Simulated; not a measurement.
# KBr (model cell, started as wurtzite): from the cell to its phonons

Aim: the vibrations of KBr (model cell, started as wurtzite), their spectra, and whether the structure is stable.

Program: an electronic-structure code. Level of theory: DFT LDA, scalar-relativistic, plane waves, PAW. Results are calculated unless marked as measured.

The structure was built from a prototype and need not be the compound's stable phase.

## 1. Starting point

It takes space group P6_3mc (No. 186, hexagonal). The conventional cell has a = 5.127 Å, b = 5.127 Å, c = 8.372 Å, α = 90.00°, β = 90.00°, γ = 120.00°. Nearest to K lie 4 Br at 3.14 Å. Nearest to Br lie 4 K at 3.14 Å. Farther neighbours and most contacts between anions are not listed.

## 2. Relaxation

The cell and atoms are relaxed, since residual forces and stress would shift the frequencies.

input.yaml

```yaml
crystal:
  lattice:
    - [5.12695, 0.0, 0.0]
    - [-2.56347, 4.44006, 0.0]
    - [0.0, 0.0, 8.3723]
  atoms:
    - { symbol: K, position: [0.333333, 0.666667, 0.0] }
    - { symbol: K, position: [0.666667, 0.333333, 0.5] }
    - { symbol: Br, position: [0.333333, 0.666667, 0.375] }
    - { symbol: Br, position: [0.666667, 0.333333, 0.875] }
kpoints:
  mp_grid: { grid: [6, 6, 4] }
hamiltonian:
  xc: lda
scf:
  occupations: { method: gaussian, width: 0.02 }
output:
  forces: true
  stress: true
  eigenvalues: true
  write_density: true
  write_potential: true
  elf: true
  volumetric_format: npy
relax:
  adjacent_minimum: "off"
  f_tol: 0.005
  max_steps: 80
  cell: { stress_tol: 0.05 }
```

Run with:

```console
> dft run input.yaml --threads 4 --pin off --max-ram 7168MiB --backend cpu --events-out ev --progress --plain --runs-dir out
```

Numbers of over 12 decimals in the logs are rounded to 6 here.

Log:

```text
Warning: the atoms were moved onto the symmetric positions of the space group found under crystal.symmetry.tolerance 1.0e-5 (fractional; no operation is sought that the atoms, as they stand in a round, miss by more than twice it, and no atom is moved by as much as it), and the run uses the moved positions. Before a round's move an operation carried an atom to 5.13e-6 Å from where it should land, the largest such dist [...]
Engine: dft, x86_64-unknown-linux-gnu
Pseudopotentials: kind: paw
Pseudopotential: K, paw, valence charge 9, recommended cutoff 420 eV (normal), K.paw
Pseudopotential: Br, paw, valence charge 7, recommended cutoff 420 eV (normal), Br.paw
Functional definition: SPW92
  exchange = slater_x
  correlation = pw_c
Crystal: 4 atoms, lattice volume = 190.587 Å³
Basis set: ecut = 420 eV, 3777 PW (Γ)
Bands: 20, of which v1, the nominal top of the filled ones, is band 16 counted from 1 (15 counted from 0)
Symmetry: 12 space group operations
Space group: P63mc (ITA 186), of the structure as read, at distance tolerance 5.8e-5 Å
k-points: 21 of 144 (time reversal used)
Non-local potential: K, projectors of the file, l = 0: 3, l = 1: 2, l = 2: 2
Non-local potential: Br, projectors of the file, l = 0: 2, l = 1: 2, l = 2: 2
PAW form: soft (Blöchl's): semilocal exchange-correlation on the pseudo side does not see the compensation charge
PAW frozen core: K, regenerated for the run's functional, and the local potential with it (the file was generated under x = pbe(κ = 0.804, μ = 0.219515), c = pbe(β = 0.066725))
PAW frozen core: Br, regenerated for the run's functional, and the local potential with it (the file was generated under x = pbe(κ = 0.804, μ = 0.219515), c = pbe(β = 0.066725))
PAW one-centre angular grid: K, 110 points (default); XC on 64 Gauss nodes
PAW one-centre angular grid: Br, 110 points (default); XC on 64 Gauss nodes
Initial density: superposition of atomic densities (neutral atoms: chi_scale 0, normalization atom), corrected by the library's trained network
Initial wavefunctions: pseudopotential atomic-orbital guess
Functional: x = slater, c = lda
SCF iter   1: F=—  HF=-8386.621520 eV  |F-HF|=—  |Δ(HF+E_count)|=         —  Δρ=3.82e-3  dr2=1.41e-2  ethr=1.77e-3  ⟨swp⟩=8.9  Hψ=2692  notcnv=0
preconditioner: auto → Resta (q_TF=auto, 2.026 Å⁻¹)  ε∞=2.2  [insulator: Δε(μ)=4.038 eV  Ē_g=13.018 eV  σ=0.020 eV  W_gap=1.00  n_scr=22 (ndim 8)  ℏωp=14.2 eV  f_vac=0.279  D(μ)=0.00/eV (n_scr^D=0)  ε∞_Penn≈2.2]
SCF iter   2: F=—  HF=-8386.619142 eV  |F-HF|=—  |Δ(HF+E_count)|=   2.38e-3  Δρ=1.98e-3  dr2=4.25e-3  ethr=4.42e-5  ⟨swp⟩=2.1  Hψ=721  notcnv=0
SCF iter   3: F=—  HF=-8386.618232 eV  |F-HF|=—  |Δ(HF+E_count)|=   9.10e-4  Δρ=1.78e-4  dr2=6.52e-5  ethr=1.33e-5  ⟨swp⟩=1.9  Hψ=536  notcnv=0
SCF iter   4: F=—  HF=-8386.618188 eV  |F-HF|=—  |Δ(HF+E_count)|=   4.43e-5  Δρ=6.41e-5  dr2=8.69e-6  ethr=2.04e-7  ⟨swp⟩=2.1  Hψ=714  notcnv=0
SCF iter   5: F=—  HF=-8386.618199 eV  |F-HF|=—  |Δ(HF+E_count)|=   1.17e-5  Δρ=1.34e-5  dr2=4.26e-7  ethr=2.72e-8  ⟨swp⟩=2.0  Hψ=546  notcnv=0
SCF iter   6: F=-8386.618200 eV  HF=-8386.618200 eV  |F-HF|=4.41e-8  |Δ(HF+E_count)|=   6.23e-7  Δρ=3.39e-6  dr2=1.70e-8  ethr=3.13e-10  ⟨swp⟩=11.1  Hψ=3291  notcnv=0
SCF 1 converged in 6 iterations: F = -8386.618200 eV  dr2 = 1.70e-8
  greatest PAW one-centre occupation: 0.985 electrons in one spin orbital (limit 2), on the K atom at site 0 (counted from 0), in its partial waves of l = 0
relax step   1: F+E_penalty+E_count = -8386.61820002 eV  Δ(F+E_penalty+E_count) = +0.000e0 eV  max|allowed force component| = 1.985e-2 eV/Å  Δτ_max = 0.0000 Å  P = -0.600 GPa  Ω = 190.587 Å³  (6 SCF iters, dr2 threshold 1.00e-7 eV, accepted)
Crystal: 4 atoms, lattice volume = 185.604 Å³
Basis set: ecut = 420 eV, 3669 PW (Γ)
Initial density: handed on by an earlier stage of this run
Initial wavefunctions: those handed on with the density
iter 1 solved again at ethr=4.14e-6 eV; its pass at ethr=3.10e-3 eV (dr2=1.32e-3 eV) is discarded
SCF iter   1: F=—  HF=-8386.635529 eV  |F-HF|=—  |Δ(HF+E_count)|=         —  Δρ=6.40e-4  dr2=1.50e-3  ethr=4.14e-6  ⟨swp⟩=3.1  Hψ=3122  notcnv=0
preconditioner: auto → Resta (q_TF=auto, 2.035 Å⁻¹)  ε∞=2.2  [insulator: Δε(μ)=4.065 eV  Ē_g=13.069 eV  σ=0.020 eV  W_gap=1.00  n_scr=22 (ndim 8)  ℏωp=14.4 eV  f_vac=0.258  D(μ)=0.00/eV (n_scr^D=0)  ε∞_Penn≈2.2]
SCF iter   2: F=—  HF=-8386.635016 eV  |F-HF|=—  |Δ(HF+E_count)|=   5.13e-4  Δρ=2.63e-4  dr2=2.94e-4  ethr=4.14e-6  ⟨swp⟩=3.0  Hψ=876  notcnv=0
SCF iter   3: F=—  HF=-8386.634876 eV  |F-HF|=—  |Δ(HF+E_count)|=   1.40e-4  Δρ=8.81e-5  dr2=3.09e-5  ethr=9.18e-7  ⟨swp⟩=3.0  Hψ=753  notcnv=0
SCF iter   4: F=—  HF=-8386.634882 eV  |F-HF|=—  |Δ(HF+E_count)|=   5.80e-6  Δρ=1.55e-5  dr2=1.05e-6  ethr=9.65e-8  ⟨swp⟩=3.0  Hψ=701  notcnv=0
SCF iter   5: F=-8386.634882 eV  HF=-8386.634882 eV  |F-HF|=9.15e-8  |Δ(HF+E_count)|=   7.95e-7  Δρ=5.48e-6  dr2=7.69e-8  ethr=1.25e-9  ⟨swp⟩=11.2  Hψ=3539  notcnv=0
SCF 2 converged in 5 iterations: F = -8386.634882 eV  dr2 = 7.69e-8
relax step   2: F+E_penalty+E_count = -8386.63488243 eV  Δ(F+E_penalty+E_count) = -1.668e-2 eV  max|allowed force component| = 1.601e-2 eV/Å  Δτ_max = 0.0089 Å  P = -0.331 GPa  Ω = 185.604 Å³  energy of the carried Pulay correction = +3.268e-4 eV  (5 SCF iters, dr2 threshold 4.00e-7 eV, accepted)
Crystal: 4 atoms, lattice volume = 178.845 Å³
Basis set: ecut = 420 eV, 3513 PW (Γ)
iter 1 solved again at ethr=1.43e-5 eV; its pass at ethr=3.10e-3 eV (dr2=4.58e-3 eV) is discarded
SCF iter   1: F=—  HF=-8386.647403 eV  |F-HF|=—  |Δ(HF+E_count)|=         —  Δρ=1.33e-3  dr2=4.82e-3  ethr=1.43e-5  ⟨swp⟩=2.1  Hψ=3065  notcnv=0
preconditioner: auto → Resta (q_TF=auto, 2.048 Å⁻¹)  ε∞=2.3  [insulator: Δε(μ)=4.107 eV  Ē_g=13.115 eV  σ=0.020 eV  W_gap=1.00  n_scr=22 (ndim 8)  ℏωp=14.7 eV  f_vac=0.243  D(μ)=0.00/eV (n_scr^D=0)  ε∞_Penn≈2.3]
SCF iter   2: F=—  HF=-8386.645745 eV  |F-HF|=—  |Δ(HF+E_count)|=   1.66e-3  Δρ=4.77e-4  dr2=7.33e-4  ethr=1.43e-5  ⟨swp⟩=2.0  Hψ=756  notcnv=0
SCF iter   3: F=—  HF=-8386.645558 eV  |F-HF|=—  |Δ(HF+E_count)|=   1.87e-4  Δρ=1.59e-4  dr2=7.94e-5  ethr=2.29e-6  ⟨swp⟩=2.3  Hψ=596  notcnv=0
SCF iter   4: F=—  HF=-8386.645503 eV  |F-HF|=—  |Δ(HF+E_count)|=   5.50e-5  Δρ=2.46e-5  dr2=2.43e-6  ethr=2.48e-7  ⟨swp⟩=2.7  Hψ=693  notcnv=0
SCF iter   5: F=-8386.645505 eV  HF=-8386.645505 eV  |F-HF|=9.59e-8  |Δ(HF+E_count)|=   1.98e-6  Δρ=9.27e-6  dr2=2.05e-7  ethr=1.25e-9  ⟨swp⟩=12.2  Hψ=3706  notcnv=0
SCF 3 converged in 5 iterations: F = -8386.645505 eV  dr2 = 2.05e-7
  greatest PAW one-centre occupation: 0.985 electrons in one spin orbital (limit 2), on the K atom at site 1 (counted from 0), in its partial waves of l = 0
relax step   3: F+E_penalty+E_count = -8386.64550519 eV  Δ(F+E_penalty+E_count) = -1.062e-2 eV  max|allowed force component| = 1.267e-2 eV/Å  Δτ_max = 0.0239 Å  P = +0.096 GPa  Ω = 178.845 Å³  energy of the carried Pulay correction = +7.843e-4 eV  (5 SCF iters, dr2 threshold 4.00e-7 eV, accepted)
[... from here on, the SCF cycles and remarks between the steps are left out ...]
relax step   4: F+E_penalty+E_count = -8386.65358900 eV  Δ(F+E_penalty+E_count) = -8.084e-3 eV  max|allowed force component| = 1.566e-2 eV/Å  Δτ_max = 0.0351 Å  P = +0.122 GPa  Ω = 177.796 Å³  energy of the carried Pulay correction = +8.568e-4 eV  (5 SCF iters, dr2 threshold 9.20e-8 eV, accepted)
relax step   5: F+E_penalty+E_count = -8386.68877724 eV  Δ(F+E_penalty+E_count) = -3.519e-2 eV  max|allowed force component| = 6.523e-2 eV/Å  Δτ_max = 0.0912 Å  P = -0.038 GPa  Ω = 176.306 Å³  energy of the carried Pulay correction = +9.605e-4 eV  (6 SCF iters, dr2 threshold 1.47e-7 eV, accepted)
relax step   6: F+E_penalty+E_count = -8386.76568884 eV  Δ(F+E_penalty+E_count) = -7.691e-2 eV  max|allowed force component| = 1.140e-1 eV/Å  Δτ_max = 0.1194 Å  P = -0.349 GPa  Ω = 173.856 Å³  energy of the carried Pulay correction = +1.133e-3 eV  (6 SCF iters, dr2 threshold 3.04e-7 eV, accepted)
relax step   7: F+E_penalty+E_count = -8386.88695434 eV  Δ(F+E_penalty+E_count) = -1.213e-1 eV  max|allowed force component| = 1.431e-1 eV/Å  Δτ_max = 0.1291 Å  P = -0.422 GPa  Ω = 167.942 Å³  energy of the carried Pulay correction = +1.559e-3 eV  (6 SCF iters, dr2 threshold 4.00e-7 eV, accepted)
relax step   8: F+E_penalty+E_count = -8386.95270070 eV  Δ(F+E_penalty+E_count) = -6.575e-2 eV  max|allowed force component| = 4.976e-2 eV/Å  Δτ_max = 0.1310 Å  P = +0.165 GPa  Ω = 159.897 Å³  energy of the carried Pulay correction = +2.161e-3 eV  (6 SCF iters, dr2 threshold 4.00e-7 eV, accepted)
relax step   9: F+E_penalty+E_count = -8386.95744863 eV  Δ(F+E_penalty+E_count) = -4.748e-3 eV  max|allowed force component| = 1.268e-3 eV/Å  Δτ_max = 0.0148 Å  P = -0.010 GPa  Ω = 161.124 Å³  energy of the carried Pulay correction = +2.068e-3 eV  (5 SCF iters, dr2 threshold 4.00e-7 eV, accepted)
relax step  10: F+E_penalty+E_count = -8386.95750343 eV  Δ(F+E_penalty+E_count) = -5.479e-5 eV  max|allowed force component| = 1.506e-4 eV/Å  Δτ_max = 0.0004 Å  P = +0.000 GPa  Ω = 161.053 Å³  energy of the carried Pulay correction = +2.073e-3 eV  (4 SCF iters, dr2 threshold 8.42e-9 eV, accepted)
Initial wavefunctions: pseudopotential atomic-orbital guess (no wavefunctions were taken with the density)
iter 1 solved again at ethr=1.20e-7 eV; its pass at ethr=3.10e-3 eV (dr2=3.83e-5 eV) is discarded
SCF iter   1: F=—  HF=-8386.956838 eV  |F-HF|=—  |Δ(HF+E_count)|=         —  Δρ=1.20e-4  dr2=2.35e-6  ethr=1.20e-7  ⟨swp⟩=3.7  Hψ=3834  notcnv=0
preconditioner: auto → Resta (q_TF=auto, 2.084 Å⁻¹)  ε∞=2.3  [insulator: Δε(μ)=3.994 eV  Ē_g=13.389 eV  σ=0.020 eV  W_gap=1.00  n_scr=22 (ndim 8)  ℏωp=15.5 eV  f_vac=0.209  D(μ)=0.00/eV (n_scr^D=0)  ε∞_Penn≈2.3]
SCF iter   2: F=—  HF=-8386.956904 eV  |F-HF|=—  |Δ(HF+E_count)|=   6.64e-5  Δρ=6.09e-5  dr2=5.90e-7  ethr=7.36e-9  ⟨swp⟩=1.1  Hψ=437  notcnv=0
SCF iter   3: F=—  HF=-8386.956905 eV  |F-HF|=—  |Δ(HF+E_count)|=   1.06e-6  Δρ=1.29e-6  dr2=8.49e-10  ethr=1.84e-9  ⟨swp⟩=2.0  Hψ=649  notcnv=0
SCF iter   4: F=-8386.956905 eV  HF=-8386.956905 eV  |F-HF|=1.82e-11  |Δ(HF+E_count)|=  2.38e-10  Δρ=1.27e-7  dr2=2.30e-11  ethr=1.00e-12  ⟨swp⟩=8.5  Hψ=2590  notcnv=0
SCF 11 converged in 4 iterations: F = -8386.956905 eV  dr2 = 2.30e-11
relax step  11: F+E_penalty+E_count = -8386.95690535 eV  Δ(F+E_penalty+E_count) = +5.981e-4 eV  max|allowed force component| = 1.528e-4 eV/Å  Δτ_max = 0.0000 Å  P = -0.000 GPa  Ω = 161.053 Å³  stress off target by 1.39e-2 GPa  SCF on the basis re-selected at this cell (its energy is not comparable with the rows above)  (4 SCF iters)
basis re-selected at this cell: Δ(F+E_penalty+E_count) = +5.981e-4 eV, ΔP = -0.000 GPa vs the last step (what re-selecting the basis moved, of the pressure what is left beyond the Pulay correction that the steps carried, after the strain that the cell walked since its last selection, with what the two solves' SCF thresholds leave and, on support functions, any second-order correction that the steps lacked; it is no measure of the basis error at this ecutwfc). The dense FFT grid was sized anew with the basis: this SCF ran on 40×40×45 points, the steps before it on 36×36×60, so part of this shift can come from that change (see relax.cell in the input reference). [rest of the remark cut]
SCF converged after 4 iterations
Free energy (F): -8386.956905 eV
Harris-Foulkes:  -8386.956905 eV  (|F-HF|=1.82e-11)
Internal energy: -8386.956905 eV  (E = F + TS)
E sigma→0 (E₀):  -8386.956905 eV
Fermi energy:    2.069487 eV
--- Per-component energies (eV) ---
  E_band       = -297.329961
  E_kinetic    = 777.953338
  E_local      = -1943.266558  (includes V_loc(G=0)·N_el)
  E_nonlocal   = 174.545383
  E_hartree    = 658.819399
  E_xc         = -790.159417
  E_vxc        = -538.976379  (∫ρ·V_xc dr)
  E_paw        = -5806.673368  (= ΣΔE_a)
  E_vpaw       = -85.224520  (= ΣTr[D̂ρ^β])
  E_aug_tail   = -0.000006  (compensation charges beyond the density's cutoff)
  E_ewald      = -1459.103699
  E_core_change = 0.928022  (= ΣΔE_core)
  E_smearing   = -0.000000  (= −TS)
  E_closure    = 0.000000  (closes the sum)
  Σ components = -8386.956905   (vs F -8386.956905, Δ=0.00e0)
--- Forces (eV/Å), atoms counted from 1 ---
  atom   1  K      0.00000000     0.00000000     0.00015332
  atom   2  K     -0.00000000    -0.00000000     0.00015332
  atom   3  Br     0.00000000     0.00000000    -0.00015237
  atom   4  Br    -0.00000000    -0.00000000    -0.00015237
  max |Σ_I F_I| component: 1.91e-6 eV/Å
--- Stress (GPa, compression-positive) ---
        0.006354       0.000000      -0.000000
        0.000000       0.006354       0.000000
       -0.000000       0.000000      -0.013942
  P = ⅓ Tr σ = -0.0004 GPa (-0.004 kbar)
--- Band table (eV; the first three rows and the last of 21) ---
  k-point 0: bands = [... 12 lower, -0.5322, -0.3185, -0.3185, 0.0724, 4.0665, 7.1583, 7.2370, 7.2370]
  k-point 1: bands = [... 12 lower, -0.5136, -0.3641, -0.3641, -0.2953, 4.5118, 6.5073, 7.5997, 7.5997]
  k-point 2: bands = [... 12 lower, -0.4522, -0.4522, -0.4522, -0.4522, 5.4282, 5.4282, 8.4132, 8.4132]
  k-point 20: bands = [... 12 lower, -0.4533, -0.4533, -0.2537, -0.2537, 6.1408, 6.1408, 7.7331, 7.7331]
--- Relaxed structure (10 steps of the walk, 10 accepted, 1 SCFs on fresh bases) ---
  F+E_penalty+E_count = -8386.95690535 eV   max|allowed force component| = 1.528e-4 eV/Å   (the final SCF, on the basis selected at the relaxed cell)
  cell:  # Å, volume = 161.0534 Å³
    - [5.422866, -3.0533709745076842e-6, 0]
    - [-2.711430, 4.696341, 0]
    - [0, 0, 6.323852]
  atoms:
    - { symbol: K, position: [0.333333, 0.666667, -0.062507] }
    - { symbol: K, position: [0.666667, 0.333333, 0.437493] }
    - { symbol: Br, position: [0.333333, 0.666667, 0.437507] }
    - { symbol: Br, position: [0.666667, 0.333333, 0.937507] }
```

Wall time 13 s (4 threads of Intel Xeon Platinum 8488C (Sapphire Rapids), shared host); peak memory 0.54 GiB; 50 s of CPU time.

The steps of the relaxation:

```tsv
step	energy less that of the first step (eV)	largest force component (eV/Å)	pressure (GPa)	volume (Å³)
1	0.0000	0.0199	-0.60	190.59
2	-0.0167	0.0160	-0.33	185.60
3	-0.0273	0.0127	0.10	178.85
4	-0.0354	0.0157	0.12	177.80
5	-0.0706	0.0652	-0.04	176.31
6	-0.1475	0.1140	-0.35	173.86
7	-0.2688	0.1431	-0.42	167.94
8	-0.3345	0.0498	0.17	159.90
9	-0.3392	0.0013	-0.01	161.12
10	-0.3393	0.0002	0.00	161.05
11*	-0.3387	0.0002	0.00	161.05
```

Relaxation steps marked * repeat the geometry before them on a plane-wave basis chosen anew for their cell, so energy and pressure can jump there.

The run keeps the 12 symmetry operations that it works with, so distortions that break them were not tested.

```tsv
cell as run	before	after	change
a (Å)	5.127	5.423	+5.8 %
b (Å)	5.127	5.423	+5.8 %
c (Å)	8.372	6.324	-24.5 %
volume (Å³/atom)	47.65	40.26	-15.5 %
```

The atoms that moved most (Å, as changes of fractional coordinates times the final cell):

```tsv
atom	dx	dy	dz	length
Br3	0.000	0.000	0.395	0.395
K2	0.000	0.000	-0.395	0.395
K1	0.000	0.000	-0.395	0.395
Br4	0.000	0.000	0.395	0.395
```

This step gave:

- pressure: -4.11e-4 GPa
- gap on the k-mesh: 3.994 eV
- volume per atom: 40.26 Å³
- direct gap on mesh: 3.994 eV

Valence density in the ac plane at fractional y = 0.333, with atoms of K and Br within 0.2 Å of it. It is the smooth field of the valence electrons, not physical close to the nuclei.

Ten steps, logarithmic in the rise over the least value, from '0' (0.0 e/Å³) to '9' (4.2 e/Å³), each cell a mean:
```
100001357546642
100001357656642
000001246776532
000000134555421
000000012333210
000000011222100
000000013454210
111110136787420
112211248999631
112211258999731
111111147998631
011110125676410
000000012333100
000000012222100
000000123444310
000000235666431
000001356777642
```
Columns run along a (5.4 Å), rows up along c (6.3 Å). Atoms in or near the plane, at fractional coordinates: K at (0.67, 0.44), Br at (0.67, 0.94).

Electrostatic potential energy in the ac plane at fractional y = 0.333, with atoms of K and Br within 0.2 Å of it. With pseudopotentials it is smooth inside the atoms' cores, unlike the true potential.

Ten even steps from '_' (-55 eV) to '@' (6 eV), each cell a mean:
```
@@@@@@@@@@@@@@%%..______++@@@@
@@@@@@@@@@@@@@%%::______++@@@@
@@@@@@@@@@@@@@@@**::::==%%@@@@
@@@@@@@@@@@@@@@@@@%%%%%%@@@@@@
@@@@@@@@@@@@@@@@@@@@@@@@@@@@@@
@@@@@@@@@@@@@@@@@@@@@@@@@@@@@@
@@@@@@@@@@@@@@@@@@%%%%%%@@@@@@
@@@@@@@@@@@@@@@@##++==**%%@@@@
@@@@@@@@@@@@@@%%==::..--**@@@@
@@@@@@@@@@@@@@%%==..__::**%%@@
@@@@@@@@@@@@@@%%++--::==##@@@@
@@@@@@@@@@@@@@@@%%****##%%@@@@
@@@@@@@@@@@@@@@@@@@@@@@@@@@@@@
@@@@@@@@@@@@@@@@@@@@@@@@@@@@@@
@@@@@@@@@@@@@@@@@@@@@@@@@@@@@@
@@@@@@@@@@@@@@@@%%****##@@@@@@
@@@@@@@@@@@@@@@@++____::##@@@@
```
Columns run along a (5.4 Å; values clipped at the 3rd and 97th percentile), rows up along c (6.3 Å). Atoms in or near the plane, at fractional coordinates: K at (0.67, 0.44), Br at (0.67, 0.94).

ELF in the ac plane at fractional y = 0.333, with atoms of K and Br within 0.2 Å of it. It is the smooth field of the valence electrons, not physical close to the nuclei.

Ten even steps from '_' (0.01) to '@' (0.86), each cell a mean:
```
__________::##@@%%..__==@@@@**
__________::##@@%%::..++@@@@++
__________::##@@@@%%%%@@@@%%++
__________..==##@@@@@@@@%%**--
____________..--++++++++==::__
____....____________..________
..--==--::______--++++==..____
..++**++--____--%%@@@@@@**..__
::**##**==..__**@@@@%%@@@@--__
::**####==....##@@%%##@@@@==__
::++****==..__++@@@@@@@@%%::__
..==++++--____::**%%@@%%==____
__::::::..______..::::::______
______________....::::....____
____________--++##%%%%##**==..
__________..**%%@@@@@@@@@@##==
__________::##@@@@**++%%@@%%++
```
Columns run along a (5.4 Å), rows up along c (6.3 Å). Atoms in or near the plane, at fractional coordinates: K at (0.67, 0.44), Br at (0.67, 0.94).

In this step the volume went from 47.65 to 40.26 Å³/atom.

## 3. Relaxation

The relaxation is repeated from its end on the same settings, as a check that it has come to rest.

input.yaml, the sections that differ from step 2:

```yaml
crystal:
  lattice:
    - [5.4228655937, -3.0534e-06, 0.0]
    - [-2.7114301525, 4.6963408921, 0.0]
    - [0.0, 0.0, 6.323852003]
  atoms:
    - { symbol: K, position: [0.3333333333, 0.6666666667, -0.0625067647] }
    - { symbol: K, position: [0.6666666667, 0.3333333333, 0.4374932353] }
    - { symbol: Br, position: [0.3333333333, 0.6666666667, 0.4375067647] }
    - { symbol: Br, position: [0.6666666667, 0.3333333333, 0.9375067647] }
output:
  forces: true
  stress: true
  eigenvalues: true
# kpoints, hamiltonian, scf, relax: as in step 2
```

Log:

```text
[...]
Crystal: 4 atoms, lattice volume = 161.053 Å³
Basis set: ecut = 420 eV, 3099 PW (Γ)
Bands: 20, of which v1, the nominal top of the filled ones, is band 16 counted from 1 (15 counted from 0)
Symmetry: 24 space group operations
[...]
k-points: 21 of 144
[...]
--- Relaxed structure (1 steps of the walk, 1 accepted, 1 SCFs on fresh bases) ---
[...]
cell:  # Å, volume = 161.0534 Å³
    - [5.422866, -3.0534161842383925e-6, 0.0]
    - [-2.711430, 4.696341, 0.0]
    - [0.0, 0.0, 6.323852003]
  atoms:
    - { symbol: K, position: [0.333333, 0.666667, -0.062500] }
    - { symbol: K, position: [0.666667, 0.333333, 0.4375] }
    - { symbol: Br, position: [0.333333, 0.666667, 0.437500] }
    - { symbol: Br, position: [0.666667, 0.333333, 0.9375] }
[key lines of the parts left out:]
SCF converged after 4 iterations
Free energy (F): -8386.956905 eV
Fermi energy:    2.069491 eV
P = ⅓ Tr σ = -0.0004 GPa (-0.004 kbar)
```

Wall time 1.5 s (4 threads); peak memory 0.5 GiB.

Little changed from the start: no atom moved by 0.005 Å and no cell edge by 0.1 %.

Numbers from this step:

```yaml
pressure: -4.08e-4 GPa
```

In this step the volume went from 40.26 to 40.26 Å³/atom.

(Part 1 of 3 ends here.)

[Logs are printed without paths, hosts, clocks, repeated set-up lines and the standing remarks that a program may print on its own settings, such as how far it seeks lower states.]

[Hosts, paths, dates, database ids (printed as entryN), source tags and the programs' standing remarks are cut or masked in the printed files.]
